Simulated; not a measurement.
## 1T-PtSe2 under 1T-CaCl2, AB: gap against displacement field D/eps0, fitted and tested on a withheld row

System: 1T-PtSe2 under 1T-CaCl2, AB, 2 Se, 1 Pt, 2 Cl and 1 Ca in the cell. Cell as run: a = 3.817, b = 3.817, c = 47.227 Å, angles 90.0, 90.0, 120.0°, 6 atoms. From the study “The stack of 1T-PtSe2 under 1T-CaCl2, shifted by a third of the diagonal between two gates”.

Method: plane-wave DFT, PBE-D3(BJ), built-in PAW; response to a displacement field between two gates. Spin-orbit coupling is left out, which matters for the bands of elements this heavy.

The smaller of the gaps on the path and on the k-mesh, counted as 0 under 0.03 eV.

Results; the value marked ? is withheld:

```csv
displacement field D/eps0 (V/nm),gap (eV)
-3.619,1.2724
-1.8095,1.2721
0,?
1.8095,1.2676
3.619,1.2634
5.4285,1.2578
```

**Question.** Choose a law, fit it, and give the withheld gap (displacement field D/eps0 = 0 V/nm).

**Law.** A field shifts band edges to first order where they sit on different layers and to second order through mixing, so the gap is fitted as a parabola in the field. In symbols, E_g = c0 + c1 D + c2 D², with gap in eV.

**Fit.** Least squares on 5 rows gives c0 = 1.27052, c1 = -0.0012459 and c2 = -2.0174e-4.

| displacement field D/eps0 (V/nm) | computed | fit | computed − fit |
| --- | --- | --- | --- |
| -3.619 | 1.2724 | 1.27239 | 0.00001 |
| -1.8095 | 1.2721 | 1.27211 | -0.00001 |
| 1.8095 | 1.2676 | 1.26760 | 0.00000 |
| 3.619 | 1.2634 | 1.26337 | 0.00003 |
| 5.4285 | 1.2578 | 1.25781 | -0.00001 |

The linear term is -0.00125 eV per V/nm and the quadratic one -2.0e-4 eV per (V/nm)².

**Prediction.** At displacement field D/eps0 = 0 V/nm the law predicts 1.27052 eV. The computed value is 1.2705 eV, within one unit of its last digit of the prediction. The row lies between fitted rows, so this is an interpolation. The miss is of the size of the rounding of the printed values.

Measured cost of this study's runs, whether or not they are used above (PBE-D3(BJ), CaPtSe2Cl2, 6 atoms, k-mesh 24×24×1, cutoff 420 eV), all on 4 threads of Arm Neoverse V1, shared host:

| run | runs | wall time |
| --- | --- | --- |
| SCF, bands and DOS | 3 | 1.9 min each |
| SCF and bands | 3 | 1.8 min each |

[Logs are printed without paths, hosts, clocks, repeated set-up lines and the standing remarks that a program may print on its own settings, such as how far it seeks lower states.]

[Hosts, paths, dates, database ids (printed as entryN), source tags and the programs' standing remarks are cut or masked in the printed files.]

[Maps of the electrostatic potential energy from the program leave out the sawtooth potential of an applied field or a dipole correction, so their vacuum need not be flat; planar profiles and work functions include it.]
